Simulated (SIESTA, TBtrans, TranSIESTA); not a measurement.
## Transport through 4 layers of NaF(001) between Nb(100) leads (relaxed at zero bias, lead layers held)

A study of how the conductance of 4 layers of NaF(001) between Nb(100) leads (relaxed at zero bias, lead layers held) changes with the level of theory. The current runs along the third cell vector; the first and last atoms are layers of the leads.

Main program and level: SIESTA 5.4.2, TranSIESTA 5.4.2 and TBtrans 5.4.2; PBE, numerical atomic orbitals (DZP), PseudoDojo norm-conserving files converted to PSML; other levels are named step by step, in the first sound run; inputs show where later runs differ.

### 1. Starting point

The cell holds 20 atoms: 12 Nb, 4 F and 4 Na. Cell: a = 3.320 Å, b = 3.320 Å, c = 30.160 Å, α = 90.0°, β = 90.0°, γ = 90.0°. Regions: left electrode layer, 4 atoms (4 Nb); scattering region, 12 atoms (4 Nb, 4 F and 4 Na); right electrode layer, 4 atoms (4 Nb). The structure's axis is c.

### 2. Relaxation with the leads held

Contact distances set the coupling to the leads, so they are relaxed before any transport step; the lead layers are held so that they stay copies of the electrode cell.

Input file RELAX.fdf:

```
SystemLabel RELAX
NumberOfAtoms 20
NumberOfSpecies 3
%block ChemicalSpeciesLabel
  1 41 Nb
  2 9 F
  3 11 Na
%endblock ChemicalSpeciesLabel
LatticeConstant 1.0 Ang
%block LatticeVectors
  3.320000 0.000000 0.000000
  0.000000 3.320000 0.000000
  0.000000 0.000000 30.160000
%endblock LatticeVectors
AtomicCoordinatesFormat Ang
%block AtomicCoordinatesAndAtomicSpecies
  0.000000 0.000000 0.830000 1
  1.660000 1.660000 2.490000 1
  0.000000 0.000000 4.150000 1
  1.660000 1.660000 5.810000 1
  0.000000 0.000000 7.470000 1
  1.660000 1.660000 9.130000 1
  1.660000 1.660000 11.630000 2
  0.000000 0.000000 11.630000 3
  0.000000 0.000000 13.930000 2
  1.660000 1.660000 13.930000 3
  1.660000 1.660000 16.230000 2
  0.000000 0.000000 16.230000 3
  0.000000 0.000000 18.530000 2
  1.660000 1.660000 18.530000 3
  0.000000 0.000000 21.030000 1
  1.660000 1.660000 22.690000 1
  0.000000 0.000000 24.350000 1
  1.660000 1.660000 26.010000 1
  0.000000 0.000000 27.670000 1
  1.660000 1.660000 29.330000 1
%endblock AtomicCoordinatesAndAtomicSpecies
XC.Functional GGA
XC.Authors PBE
PAO.BasisSize DZP
PAO.EnergyShift 0.01 Ry
PAO.SplitNorm 0.15
Mesh.Cutoff 250 Ry
ElectronicTemperature 800 K
Spin non-polarized
MaxSCFIterations 70
SCF.MustConverge true
SCF.DM.Tolerance 0.001
SCF.H.Tolerance 0.01 eV
SCF.Mixer.Method Pulay
SCF.Mixer.Weight 0.05
SCF.Mixer.History 10
WriteMullikenPop 1
%block kgrid.MonkhorstPack
  6 0 0 0.0
  0 6 0 0.0
  0 0 2 0.0
%endblock kgrid.MonkhorstPack
Diag.ParallelOverK true
MD.TypeOfRun Broyden
MD.Steps 16
MD.MaxForceTol 0.08 eV/Ang
MD.MaxDispl 0.15 Ang
Geometry.Must.Converge false
WriteForces true
WriteMDXmol true
%block Geometry.Constraints
  atom [1 -- 4]
  atom [17 -- 20]
%endblock Geometry.Constraints
```

Command:

```bash
> OMP_NUM_THREADS=1 mpirun -n 4 siesta RELAX.fdf > relax.out
```

Log:

```text
[set-up: chosen lines alone; mixer, timer, moment and ruler lines and repeats of a warning are left out throughout]
                           *  WELCOME TO SIESTA  *
reinit: Reading from file RELAX.fdf
reinit: System Label: RELAX
Semicore shell(s) with  8 electrons included in the valence for Nb
Semicore shell(s) with  8 electrons included in the valence for Na
%block PAO.Basis                 # Define Basis set
# WARNING: This information might be incomplete!
Nb                    5                    # Species label, number of l-shells
 n=4   0   1                         # n, l, Nzeta
   3.051
   1.000
 n=5   0   2                         # n, l, Nzeta
   7.969      5.996
   1.000      1.000
 n=4   1   1                         # n, l, Nzeta
   3.497
   1.000
 n=5   1   1                         # n, l, Nzeta
   7.969
   1.000
 n=4   2   2                         # n, l, Nzeta
   6.142      4.248
   1.000      1.000
F                     2                    # Species label, number of l-shells
 n=2   0   2                         # n, l, Nzeta
   3.215      2.050
   1.000      1.000
 n=2   1   2 P   1                   # n, l, Nzeta, Polarization, NzetaPol
   3.929      2.489
   1.000      1.000
Na                    4                    # Species label, number of l-shells
 n=2   0   1                         # n, l, Nzeta
   2.609
   1.000
 n=3   0   2                         # n, l, Nzeta
   8.808      6.635
   1.000      1.000
 n=2   1   1                         # n, l, Nzeta
   3.003
   1.000
 n=3   1   1                         # n, l, Nzeta
   8.808
   1.000
%endblock PAO.Basis
siesta: System type = bulk
initatomlists: Number of atoms, orbitals, and projectors:     20   316   300
redata: Spin configuration                          = none
redata: Mesh Cutoff                                 =   250.0000 Ry
redata: Max. number of SCF Iter                     =       70
Total number of electrons:   220.000000
siesta: k-grid: Number of k-points = 46
  [ 1 -- 4 ]
  [ 17 -- 20 ]
                        Begin Broyden opt. move =      0
Attempting to read DM from file... Failed...
InitMesh: MESH = 32 x 32 x 288 = 294912
InitMesh: Mesh cutoff (required, used) =   250.000   252.014 Ry
[...]
iscf     Eharris(eV)        E_KS(eV)     FreeEng(eV)     dDmax    Ef(eV) dHmax(eV)
   scf:    1   -27784.381817   -27932.414862   -27932.603340  0.519464 -2.982836 42.423506
   scf:    2   -22064.964983   -26185.711965   -26185.961944  1.112824 -2.365889328.725377
   scf:    3   -27959.679566   -27980.833425   -27981.067038  0.965662 -2.955550 10.982232
   scf:    4   -27960.233836   -27975.936307   -27976.211144  0.091519 -3.035119 27.384298
   scf:    5   -27981.805830   -27979.575568   -27979.873504  0.142260 -3.287059 24.731833
   scf:    6   -27980.383183   -27988.658444   -27988.893915  0.128230 -3.481630  8.079067
   scf:    7   -27700.710217   -27902.915307   -27903.219438  0.250522 -4.000232 63.831696
   scf:    8   -27829.747627   -27867.759382   -27868.064105  0.040554 -4.009779 75.321699
   scf:    9   -27416.528996   -27879.777981   -27879.986050  0.546729 -4.017417 71.026530
   scf:   10   -27905.433186   -27892.813159   -27893.023622  0.011063 -4.004318 66.999732
   scf:   11   -28027.087236   -27979.587332   -27979.817818  0.123152 -3.885644 26.562558
   scf:   12   -27993.071701   -27986.982937   -27987.224237  0.025228 -3.866377 18.627929
[... 265 or more further cycles, with the geometry moves between them ...]
   scf:    7   -27990.071777   -27989.638713   -27989.917214  0.006555 -4.000543 15.815065
   scf:    8   -27994.929535   -27992.682607   -27992.952760  0.015775 -3.987688  9.207471
   scf:    9   -27990.874514   -27991.848204   -27992.122033  0.015307 -3.941509 11.462132
   scf:   10   -27994.180627   -27993.136306   -27993.405253  0.012860 -3.942693  7.881292
   scf:   11   -27994.631500   -27994.214015   -27994.475417  0.017600 -3.919352  1.960727
   scf:   12   -27992.255091   -27993.456187   -27993.723836  0.016674 -3.915919  6.758468
   scf:   13   -27994.523263   -27994.288912   -27994.550991  0.013380 -3.842239  1.061710
   scf:   14   -27994.307078   -27994.316659   -27994.576948  0.005245 -3.848761  0.232686
   scf:   15   -27994.316249   -27994.317200   -27994.577847  0.000872 -3.844159  0.066217
   scf:   16   -27994.317188   -27994.317210   -27994.577848  0.000374 -3.847979  0.060202
   scf:   17   -27994.317381   -27994.317364   -27994.577923  0.000329 -3.845956  0.017296
   scf:   18   -27994.317317   -27994.317347   -27994.577931  0.000127 -3.846504  0.009433
SCF Convergence by DM+H criterion
max |DM_out - DM_in|         :     0.0001265044
max |H_out - H_in|      (eV) :     0.0094334251
SCF cycle converged after 18 iterations
[...]
siesta: E_KS(eV) =           -27994.3173
[...]
Max    0.025362    constrained
[...]
outcoor: Relaxed atomic coordinates (Ang):
[...]
siesta: Final energy (eV):
siesta:  Band Struct. =   -5849.796221
siesta:       Kinetic =   10705.738054
siesta:       Hartree =    7014.288192
siesta:         Edftu =       0.000000
siesta:       Eso     =       0.000000
siesta:    Ext. field =       0.000000
siesta:         Exch. =   -5242.185542
siesta:         Corr. =    -371.468210
siesta:     Bulk bias =       0.000000
siesta:   Exch.-corr. =   -5613.653752
siesta:  Ion-electron =  -25714.471491
siesta:       Ion-ion =  -14386.218351
siesta:       Ekinion =       0.000000
siesta: D3 dispersion =       0.000000
siesta:         Total =  -27994.317347
siesta:         Fermi =      -3.846504
siesta: Atomic forces (eV/Ang):
siesta:      1   -0.000000   -0.000000   -0.083246
siesta:      2    0.000000    0.000000    0.169151
siesta:      3    0.000000   -0.000000   -0.377890
siesta:      4   -0.000000   -0.000000    0.291197
siesta:      5    0.000000    0.000000   -0.002064
siesta:      6   -0.000000   -0.000000    0.000838
siesta:      7    0.000001    0.000001   -0.013826
siesta:      8   -0.000001   -0.000002    0.010972
siesta:      9   -0.000001    0.000000    0.024321
siesta:     10   -0.000001    0.000000   -0.005909
siesta:     11   -0.000000    0.000000   -0.025362
siesta:     12   -0.000001    0.000002    0.007409
siesta:     13    0.000000    0.000001    0.014471
siesta:     14   -0.000000   -0.000001   -0.013046
siesta:     15    0.000000    0.000000   -0.003232
siesta:     16   -0.000001   -0.000001    0.001788
siesta:     17    0.000000    0.000001   -0.292784
siesta:     18   -0.000000   -0.000000    0.377957
siesta:     19    0.000000   -0.000000   -0.168045
siesta:     20    0.000000    0.000000    0.084754
siesta: ----------------------------------------
siesta:    Tot   -0.000002    0.000002   -0.002547
[...]
WARNING: BASIS_ENTHALPY and BASIS_HARRIS_ENTHALPY files are deprecated. They will be removed in future releases.
[...]
Mulliken Atomic Populations:
Atom #   charge [q] valence [e]  Species
     1     0.002232   12.997768  Nb
     2     0.003104   12.996896  Nb
     3    -0.009343   13.009343  Nb
     4     0.006971   12.993029  Nb
     5    -0.040491   13.040491  Nb
     6     0.046920   12.953080  Nb
     7    -0.354627    7.354627  F
     8     0.337460    8.662540  Na
     9    -0.422860    7.422860  F
    10     0.430830    8.569170  Na
    11    -0.422878    7.422878  F
    12     0.430778    8.569222  Na
    13    -0.354690    7.354690  F
    14     0.337263    8.662737  Na
    15     0.047100   12.952900  Nb
    16    -0.040543   13.040543  Nb
    17     0.006868   12.993132  Nb
    18    -0.009332   13.009332  Nb
    19     0.002964   12.997036  Nb
    20     0.002274   12.997726  Nb
--------------------
 Total    -0.000000
[...]
Job completed
Job completed
```

The job ended after 13 min (4 MPI ranks of Arm Neoverse V2, shared host; peak memory 1.1 GiB).

Relaxation path:

| step | energy less that of the first step (eV) |
| --- | --- |
| 1 | 0.0000 |
| 2 | -0.0683 |
| 3 | -0.1978 |
| 4 | -0.1893 |
| 5 | -0.2247 |
| 6 | -0.2185 |
| 7 | -0.2230 |
| 8 | -0.1978 |
| 9 | -0.2222 |
| 10 | -0.1632 |
| 11 | -0.2246 |
| 12 | -0.2200 |
| 13 | -0.2390 |
| 14 | -0.2280 |
| 15 | -0.2203 |
| 16 | -0.2437 |

The atoms that moved most (Å):

| atom | dx | dy | dz | length |
| --- | --- | --- | --- | --- |
| Nb6 | 0.000 | 0.000 | -0.154 | 0.154 |
| Nb15 | 0.000 | 0.000 | 0.154 | 0.154 |
| Na8 | 0.000 | 0.000 | -0.142 | 0.142 |
| Na14 | 0.000 | 0.000 | 0.141 | 0.141 |
| F7 | 0.000 | 0.000 | -0.139 | 0.139 |
| F13 | 0.000 | 0.000 | 0.138 | 0.138 |
| F9 | 0.000 | 0.000 | -0.035 | 0.035 |
| F11 | 0.000 | 0.000 | 0.034 | 0.034 |

The relaxed structure:

```xyz
20
Lattice="3.3200 0.0000 0.0000 0.0000 3.3200 0.0000 0.0000 0.0000 30.1600" Properties=species:S:1:pos:R:3 pbc="T T T"
Nb    0.0000    0.0000    0.8300
Nb    1.6600    1.6600    2.4900
Nb    0.0000    0.0000    4.1500
Nb    1.6600    1.6600    5.8100
Nb    0.0000    0.0000    7.5005
Nb    1.6600    1.6600    8.9758
F     1.6600    1.6600   11.4906
Na    0.0000    0.0000   11.4881
F     0.0000    0.0000   13.8950
Na    1.6600    1.6600   13.9184
F     1.6600    1.6600   16.2642
Na    0.0000    0.0000   16.2414
F     0.0000    0.0000   18.6680
Na    1.6600    1.6600   18.6714
Nb    0.0000    0.0000   21.1841
Nb    1.6600    1.6600   22.6595
Nb    0.0000    0.0000   24.3500
Nb    1.6600    1.6600   26.0100
Nb    0.0000    0.0000   27.6700
Nb    1.6600    1.6600   29.3300
```

This step gave:

```yaml
free_energy: -27994.5779 eV
fermi_energy: -3.847 eV
orbitals: 316
largest_force_component_on_a_free_atom: 0.02536 eV/Å
geometry_steps: 17
```

The path lists 16 of the run's 17 geometries; the energy of the last one is missing from the table. From the first geometry to the last the energy changes by -0.262 eV.

### 3. The electrode

This step: PBE, numerical atomic orbitals (DZP), PseudoDojo norm-conserving files converted to PSML; periodic bulk run (SIESTA 5.4.2).

System of this step: principal layer of the lead. It takes space group Im-3m (No. 229, cubic). The conventional cell has a = 3.320 Å, b = 3.320 Å, c = 3.320 Å, α = 90.00°, β = 90.00°, γ = 90.00°. Nearest to Nb lie 8 Nb at 2.88 Å.

The half-infinite leads enter through self-energies, which come from the Hamiltonian of one bulk principal layer. This run also gives the lead's Fermi level, to which the junction is matched.

Input file ELEC.fdf:

```
SystemLabel ELEC
NumberOfAtoms 4
NumberOfSpecies 3
%block ChemicalSpeciesLabel
  1 41 Nb
  2 9 F
  3 11 Na
%endblock ChemicalSpeciesLabel
LatticeConstant 1.0 Ang
%block LatticeVectors
  3.320000 0.000000 0.000000
  0.000000 3.320000 0.000000
  0.000000 0.000000 6.640000
%endblock LatticeVectors
AtomicCoordinatesFormat Ang
%block AtomicCoordinatesAndAtomicSpecies
  0.000000 0.000000 0.830000 1
  1.660000 1.660000 2.490000 1
  0.000000 0.000000 4.150000 1
  1.660000 1.660000 5.810000 1
%endblock AtomicCoordinatesAndAtomicSpecies
XC.Functional GGA
XC.Authors PBE
PAO.BasisSize DZP
PAO.EnergyShift 0.01 Ry
PAO.SplitNorm 0.15
Mesh.Cutoff 300 Ry
ElectronicTemperature 300 K
Spin non-polarized
MaxSCFIterations 200
SCF.MustConverge true
SCF.DM.Tolerance 0.0001
SCF.H.Tolerance 0.001 eV
SCF.Mixer.Method Pulay
SCF.Mixer.Weight 0.05
SCF.Mixer.History 10
WriteMullikenPop 1
%block kgrid.MonkhorstPack
  8 0 0 0.0
  0 8 0 0.0
  0 0 14 0.0
%endblock kgrid.MonkhorstPack
Diag.ParallelOverK true
TS.HS.Save true
TS.DE.Save true
```

Command:

```bash
> OMP_NUM_THREADS=1 mpirun -n 4 siesta ELEC.fdf > dzp.lead.out
```

Log:

```text
[set-up: chosen lines alone; mixer, timer, moment and ruler lines and repeats of a warning are left out throughout]
                           *  WELCOME TO SIESTA  *
reinit: Reading from file ELEC.fdf
reinit: System Label: ELEC
Semicore shell(s) with  8 electrons included in the valence for Nb
Semicore shell(s) with  8 electrons included in the valence for Na
%block PAO.Basis                 # Define Basis set
# WARNING: This information might be incomplete!
Nb                    5                    # Species label, number of l-shells
 n=4   0   1                         # n, l, Nzeta
   3.051
   1.000
 n=5   0   2                         # n, l, Nzeta
   7.969      5.996
   1.000      1.000
 n=4   1   1                         # n, l, Nzeta
   3.497
   1.000
 n=5   1   1                         # n, l, Nzeta
   7.969
   1.000
 n=4   2   2                         # n, l, Nzeta
   6.142      4.248
   1.000      1.000
F                     2                    # Species label, number of l-shells
 n=2   0   2                         # n, l, Nzeta
   3.215      2.050
   1.000      1.000
 n=2   1   2 P   1                   # n, l, Nzeta, Polarization, NzetaPol
   3.929      2.489
   1.000      1.000
Na                    4                    # Species label, number of l-shells
 n=2   0   1                         # n, l, Nzeta
   2.609
   1.000
 n=3   0   2                         # n, l, Nzeta
   8.808      6.635
   1.000      1.000
 n=2   1   1                         # n, l, Nzeta
   3.003
   1.000
 n=3   1   1                         # n, l, Nzeta
   8.808
   1.000
%endblock PAO.Basis
siesta: System type = bulk
initatomlists: Number of atoms, orbitals, and projectors:      4    76    72
redata: Spin configuration                          = none
redata: Mesh Cutoff                                 =   300.0000 Ry
redata: Max. number of SCF Iter                     =      200
Total number of electrons:    52.000000
siesta: k-grid: Number of k-points = 488
Attempting to read DM from file... Failed...
InitMesh: MESH = 36 x 36 x 72 = 93312
InitMesh: Mesh cutoff (required, used) =   300.000   324.961 Ry
[...]
iscf     Eharris(eV)        E_KS(eV)     FreeEng(eV)     dDmax    Ef(eV) dHmax(eV)
   scf:    1    -6754.070639    -6773.081475    -6773.093481  0.526254 -3.114716  5.686285
   scf:    2    -6774.182425    -6773.636657    -6773.648415  0.037986 -3.201738  5.223705
   scf:    3    -6778.350774    -6776.643032    -6776.654713  0.345090 -4.168446  0.108841
   scf:    4    -6776.640636    -6776.643887    -6776.656097  0.016405 -4.121318  0.179171
   scf:    5    -6776.647323    -6776.646011    -6776.658096  0.006923 -4.192911  0.007949
   scf:    6    -6776.646003    -6776.646008    -6776.658097  0.000390 -4.187787  0.004258
   scf:    7    -6776.646025    -6776.646017    -6776.658099  0.000296 -4.189107  0.000331
mix: Pulay -- inversion failed, > SVD [rank/size] 3 / 6
   scf:    8    -6776.646017    -6776.646017    -6776.658099  0.000004 -4.189087  0.000284
SCF Convergence by DM+H criterion
max |DM_out - DM_in|         :     0.0000039908
max |H_out - H_in|      (eV) :     0.0002842325
SCF cycle converged after 8 iterations
[...]
siesta: E_KS(eV) =            -6776.6460
[...]
Max    0.000000    constrained
[...]
siesta: Final energy (eV):
siesta:  Band Struct. =   -1416.635031
siesta:       Kinetic =    1967.028169
siesta:       Hartree =     814.526539
siesta:         Edftu =       0.000000
siesta:       Eso     =       0.000000
siesta:    Ext. field =       0.000000
siesta:         Exch. =   -1319.480680
siesta:         Corr. =     -99.450600
siesta:     Bulk bias =       0.000000
siesta:   Exch.-corr. =   -1418.931280
siesta:  Ion-electron =   -3940.577686
siesta:       Ion-ion =   -4198.691760
siesta:       Ekinion =       0.000000
siesta: D3 dispersion =       0.000000
siesta:         Total =   -6776.646017
siesta:         Fermi =      -4.189087
[...]
WARNING: BASIS_ENTHALPY and BASIS_HARRIS_ENTHALPY files are deprecated. They will be removed in future releases.
[...]
Mulliken Atomic Populations:
Atom #   charge [q] valence [e]  Species
     1     0.000000   13.000000  Nb
     2    -0.000000   13.000000  Nb
     3     0.000000   13.000000  Nb
     4    -0.000000   13.000000  Nb
--------------------
 Total     0.000000
[...]
Job completed
Job completed
```

Elapsed: 12 s, on 4 MPI ranks; peak memory 0.76 GiB.

Numbers from this step:

```yaml
free_energy: -6776.6581 eV
fermi_energy: -4.189 eV
orbitals: 76
largest_coupling_past_the_next_principal_layer: 0 eV
```

SIESTA lists orbital radii in bohr. The longest on the lead's atoms, 7.97 bohr, is 4.22 Å, so two such orbitals overlap up to 8.43 Å; the nearest atoms of layers two apart are 8.63 Å apart. The projectors of the pseudopotentials let the Hamiltonian reach a little farther than the overlap.

A principal layer may touch only the next one. The stored Hamiltonian has no element past the next layer.

(Part 1 of 3 ends here.)

[Logs are printed without paths, hosts, clocks, repeated set-up lines and the standing remarks that a program may print on its own settings, such as how far it seeks lower states.]

[Hosts, paths, dates, database ids (printed as entryN), source tags and the programs' standing remarks are cut or masked in the printed files.]

[The hand estimate by Mott's formula is printed only where it lies within 25 % of the full integral.]
